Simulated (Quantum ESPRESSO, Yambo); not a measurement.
# Te2W (2H monolayer): Bethe-Salpeter spectra with Yambo, part 2 of 2

How far does the k mesh set the exciton binding of Te2W (2H monolayer)?

Quantum ESPRESSO 7.5 and Yambo 5.3.0; PBE and many-body steps on it, plane waves. Known limits of the many-body steps: not at the basis limit; no spin-orbit coupling; bindings not settled in the k mesh.

So far. Step 16 (Empty states on the mesh, 12×12×1 mesh, 53 bands): On this mesh the gap is 1.052 eV. Step 18 (k mesh (12×12×1)): The lowest state lies at 1.290 eV, 0.470 eV under the direct gap.

### Step 19. Empty states on the mesh, 15×15×1 mesh, 53 bands

This step: Quantum ESPRESSO 7.5; DFT, PBE, plane waves, norm-conserving pseudopotentials.

Input file pw.in:

```
&control
  calculation = 'nscf'
  prefix = 'x'
  outdir = 'o'
  pseudo_dir = 'pseudo'
/
&system
  ibrav = 0
  nat = 3
  ntyp = 2
  ecutwfc = 88.0
  nbnd = 53
  force_symmorphic = .true.
/
&electrons
  conv_thr = 1e-9
  electron_maxstep = 80
  diago_full_acc = .true.
  diago_thr_init = 5e-6
/
ATOMIC_SPECIES
  W 183.84 W.upf
  Te 127.6 Te.upf
CELL_PARAMETERS angstrom
  3.5631812421 -0.0000000000 0.0000000000
  -1.7815906210 3.0858054739 0.0000000000
  0.0000000000 0.0000000000 17.0000000000
ATOMIC_POSITIONS crystal
  W 0.3333333333 0.6666666667 0.5000000000
  Te 0.6666666667 0.3333333333 0.6068176499
  Te 0.6666666667 0.3333333333 0.3931823501
K_POINTS automatic
  15 15 1 0 0 0
```

Run with:

```bash
> OMP_NUM_THREADS=1 mpirun -n 4 pw.x -nk 4 -in pw.in > pw.out
```

The job ended after 51 s (4 MPI ranks of Arm Neoverse V1, shared host; peak memory 0.78 GiB; 3.4 min of CPU time).

Numbers from this step:

```yaml
gap: 1.052 eV
k_of_the_valence_top: 0.3333, 0.3333, 0
k_of_the_conduction_bottom: 0.3333, 0.3333, 0
least_direct_gap: 1.052 eV
k_points_computed: 27
lowest_point_of_the_top_converged_band_above_the_valence_top: 12.28 eV
```

On this mesh the gap is 1.052 eV.

### Step 20. Conversion and set-up

This step: Yambo 5.3.0; conversion and set-up on PBE, plane waves, norm-conserving pseudopotentials.

Run with:

```bash
> (cd o/x.save; p2y > p2y.log; mv SAVE ../..); yambo > setup.log
```

### Step 21. k mesh (15×15×1)

This step: Bethe-Salpeter equation on PBE with a scissors shift, plane waves, norm-conserving pseudopotentials.

Input file bse12.in:

```
optics
bss
bse
em1s
dipoles
rim_cut
rim_w
RandQpts= 3000000
RandGvec= 100 RL
CUTGeo= "slab z"
RandGvecW= 9 RL
Chimod= "HARTREE"
BSKmod= "SEX"
BSEmod= "resonant"
BSSmod= "d"
BSENGexx= 30 Ry
BSENGBlk= 4 Ry
% BSEQptR
 1 | 1 |
%
% BSEBands
 26 | 35 |
%
% BEnRange
 0 | 5 | eV
%
% BDmRange
 0.1 | 0.1 | eV
%
BEnSteps= 101
% BLongDir
 1 | 0 | 0 |
%
% BndsRnXs
 1 | 53 |
%
NGsBlkXs= 4 Ry
% LongDrXs
 1 | 1 | 0 |
%
% KfnQP_E
 0.708 | 1.0 | 1.0 |
%
WRbsWF
```

Run with:

```bash
> OMP_NUM_THREADS=1 mpirun -n 4 yambo -F bse12.in -J bse12 -C bse12 > bse12.log
```

Numbers from this step:

```yaml
transitions_in_the_window: 5400
direct_gap_of_the_transition_levels: 1.760 eV
lowest_state: 1.333 eV
first_strong_exciton_over_a_fiftieth_of_the_strongest_listed: 1.333 eV
binding_of_the_lowest_state_below_the_direct_gap: 0.4264 eV
```

The lowest state lies at 1.333 eV, 0.426 eV under the direct gap.

The Im polarisability of the sheet has structure finer than the step of the table below, so its rows give means over 0.2 eV, whole bins alone (the curve runs from 0 to 5 eV). Peaks (eV: height): BSE 1.60: 13.6, 2.10: 27.7, 3.25: 32.8, 3.55: 28.2; no electron-hole interaction 2.10: 13, 2.70: 24.3, 4.05: 28.6, 4.55: 24.3.

Sheet polarisability (bohr); field along x; broadening 0.1 eV; transition window only. Limits: finite bands, cutoff and mesh; no spin-orbit coupling; exciton not shown settled in the k mesh. The Im polarisability of the sheet by photon energy; means over each step:

```tsv
photon energy (eV)	BSE	no electron-hole interaction
0.2	0.402	0.231
0.4	0.503	0.270
0.6	0.664	0.323
0.8	0.954	0.395
1.0	1.66	0.505
1.2	4.93	0.691
1.4	8.90	1.09
1.6	11.6	2.65
1.8	9.22	5.59
2.0	21.3	9.06
2.2	25.0	8.70
2.4	21.7	10.5
2.6	21.0	20.3
2.8	16.6	22.1
3.0	20.2	19.6
3.2	28.8	15.8
3.4	26.5	12.3
3.6	24.9	15.4
3.8	19.0	22.0
4.0	17.7	25.4
4.2	13.9	22.6
4.4	10.5	20.7
4.6	9.92	22.7
4.8	8.85	16.6
```

The window of bands is narrower than in the first exciton run, so this row is not like for like with it.

### Step 22. The runs together

```tsv
run	mesh	transitions	broadening (eV)	direct gap (eV)	lowest state (eV)	binding (eV)	tallest peak (eV)	height
excitons	6×6×1	1296	0.1	1.760	1.207	0.552	3.30	39.6
levels from G0W0	6×6×1	864	0.1	1.760	1.208	0.552	3.80	46.5
triplet (no exchange term)	6×6×1	864	0.1	1.760	1.163	0.597	-	-
beyond Tamm-Dancoff	6×6×1	864	0.1	1.760	1.203	0.557	3.30	37.3
finite momentum (q 2)	6×6×1	864	0.1	-	1.598	-	4.85	0.403
finite momentum (q 3)	6×6×1	864	0.1	-	1.730	-	-	-
RPA with local fields (no direct term)	6×6×1	1296	0.1	1.760	-	-	4.00	35.4
k mesh (9×9×1)	9×9×1	2430	0.1	1.760	1.236	0.523	3.60	37.4
k mesh (12×12×1)	12×12×1	3456	0.1	1.760	1.290	0.470	3.30	36.6
k mesh (15×15×1)	15×15×1	5400	0.1	1.760	1.333	0.426	3.25	32.8
```

### Step 23. Results

| Item | Value |
| --- | --- |
| excitons | lowest state 1.207 eV (not settled in the k mesh) |
| levels from G0W0 | lowest state 1.208 eV (not settled in the k mesh) |
| triplet (no exchange term) | lowest state 1.163 eV (not settled in the k mesh) |
| beyond Tamm-Dancoff | lowest state 1.203 eV (not settled in the k mesh) |
| finite momentum (q 2) | lowest state 1.598 eV (not settled in the k mesh) |
| finite momentum (q 3) | lowest state 1.730 eV (not settled in the k mesh) |
| RPA with local fields (no direct term) | tallest peak 4.0 eV |
| k mesh (9×9×1) | lowest state 1.236 eV (not settled in the k mesh) |
| k mesh (12×12×1) | lowest state 1.290 eV (not settled in the k mesh) |
| k mesh (15×15×1) | lowest state 1.333 eV (not settled in the k mesh) |

**Reading.** On the 6×6×1 mesh the lowest exciton lies at 1.207 eV, 0.552 eV below the direct gap. The binding falls with the mesh: 0.47 eV on 12×12×1 and 0.43 eV on 15×15×1. A line in one over the number of k points through the two densest ends at 0.35 eV, a rough limit. Levels from G0W0, against «excitons (6×6×1)»: the lowest state stays within 0.01 eV (keys changed: BSEBands, BEnRange, BEnSteps, KfnQP_E and the band window). Triplet (no exchange term), against «excitons (6×6×1)»: the lowest state moves by −0.045 eV (keys changed: BSEBands, BSENGexx, BEnRange, BEnSteps and the band window). Triplets are dark. Beyond Tamm-Dancoff, against «excitons (6×6×1)»: the lowest state stays within 0.01 eV (keys changed: BSEBands, BSEmod, BEnRange, BEnSteps and the band window). Finite momentum (q 2), against «excitons (6×6×1)»: the lowest state moves by +0.391 eV (keys changed: BSEBands, BSEQptR, BEnRange, BEnSteps and the band window). Finite momentum (q 3), against «excitons (6×6×1)»: the lowest state moves by +0.523 eV (keys changed: BSEBands, BSEQptR, BEnRange, BEnSteps and the band window). RPA with local fields (no direct term), against «excitons (6×6×1)»: the tallest peak goes from 3.30 eV to 4.00 eV (keys changed: BSKmod, BSSmod and BSHayTrs). k mesh (9×9×1), against «excitons (6×6×1)»: the lowest state moves by +0.029 eV (keys changed: BndsRnXs, NGsBlkXs, BSEBands, BSENGBlk, BEnRange, BEnSteps, the mesh and the band window). k mesh (12×12×1), against «k mesh (9×9×1)»: the lowest state moves by +0.053 eV (keys changed: BSEBands, BEnRange, BEnSteps, the mesh and the band window). k mesh (15×15×1), against «k mesh (12×12×1)»: the lowest state moves by +0.044 eV. A rigid shift treats all transitions alike. In the G0W0 table the openings from the upper filled bands to the empty bands at the same k run from +0.36 to +1.47 eV (median +0.88), where the shift is +0.71 eV, so peaks stand off by such differences. Lines within a few meV of each other can be one level split by numerical noise, or distinct levels. Screening is static and electronic alone, and only transitions inside the band window count. The many-body steps are scalar-relativistic: spin-orbit coupling is not in them.

[Paths, hosts, dates, memory and timing lines, banners, echoed tables and standing remarks are left out of the program output.]

[Logs are printed without paths, hosts, clocks, repeated set-up lines and the standing remarks that a program may print on its own settings, such as how far it seeks lower states.]

[Runs of the session that timed out or met a known fault of the program may be left out.]

[Hosts, paths, dates, database ids (printed as entryN), source tags and the programs' standing remarks are cut or masked in the printed files.]
